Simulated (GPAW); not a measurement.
# Ir chain with a Pt atom bridging one bond: current against bias, fitted and tested on a withheld row

System: Ir chain with a Pt atom bridging one bond, 14 Ir and 1 Pt in the cell. Cell as run: a = 9.000, b = 9.000, c = 32.400 Å, angles 90.0, 90.0, 90.0°, 15 atoms. From the study “An Ir chain with a Pt atom bridging one bond: transmission at several levels”.

Method: GPAW LCAO, PAW setups; Landauer transmission from Green's functions with principal layers (ASE), zero bias; GPAW LCAO, PAW setups; Landauer transmission from Green's functions with principal layers (ASE), zero bias (GPAW 26.7.0). Settings shared by all rows: DZP basis, PBE, grid spacing 0.2 Å, smearing width 0.1 eV, energies (-2, 2, 0.05) eV, broadening 0.0001 eV, 1×1×3 SCF mesh, 10 k-points along the leads, period 11.5 Å, temperature 300 K. The geometry was built from estimated bond lengths and not relaxed, so the numbers describe this model structure. The run had no spin polarisation, so a magnetic state, which chains and small molecules with open shells often have, wasn't tested. Spin-orbit coupling is left out, which matters for the heavy atoms here. The currents use the zero-bias T(E) throughout, which holds only while the bias is small against the distance to the nearest feature.

Current through one cell, from the zero-bias transmission. not self-consistent under bias; the bias window is split evenly.

The table, with one value held back:

```csv
bias (V),current (μA)
0.1,25.9
0.2,50.2
0.5,116.5
1,220.1
1.5,?
2,402.1
```

**Question.** Fit the rows given and predict the current at bias = 1.5 V.

**Law.** With a transmission fixed at zero bias and a window split evenly, the current is odd in the bias: the first term is the conductance and the next ones follow the change of the transmission across the window. In symbols, I = c1 V + c3 V³ + c5 V⁵, with current in μA.

**Fit.** Least squares on 5 rows gives c1 = 242.426, c3 = -26.606 and c5 = 4.0657.

```csv
bias (V),computed,fit,computed − fit
0.1,25.9,24.22,1.68
0.2,50.2,48.27,1.93
0.5,116.5,118.01,-1.51
1,220.1,219.89,0.21
2,402.1,402.11,-0.01
```

In this fit the linear term is a conductance of 3.13 G₀ (G₀ = 77.48 μS).

**Prediction.** At bias = 1.5 V the law predicts 304.72 μA. The computed value is 315.1 μA, 10.38 above the prediction (3.4 % of it). The row lies between fitted rows, so this is an interpolation. The miss is 7.8 times the rms residual of the fit, 1.33.

So the prediction fails: the law follows the fitted rows but not this one.

Run time: 2.5 min on 1 thread of Arm Neoverse V2, shared host (GPAW, transmission, PBE, LCAO, Ir14Pt, 15 atoms, k-mesh 1×1×3, basis dzp, transverse mesh 1×1).

[Logs are printed without paths, hosts, clocks, repeated set-up lines and the standing remarks that a program may print on its own settings, such as how far it seeks lower states.]

[Hosts, paths, dates, database ids (printed as entryN), source tags and the programs' standing remarks are cut or masked in the printed files.]
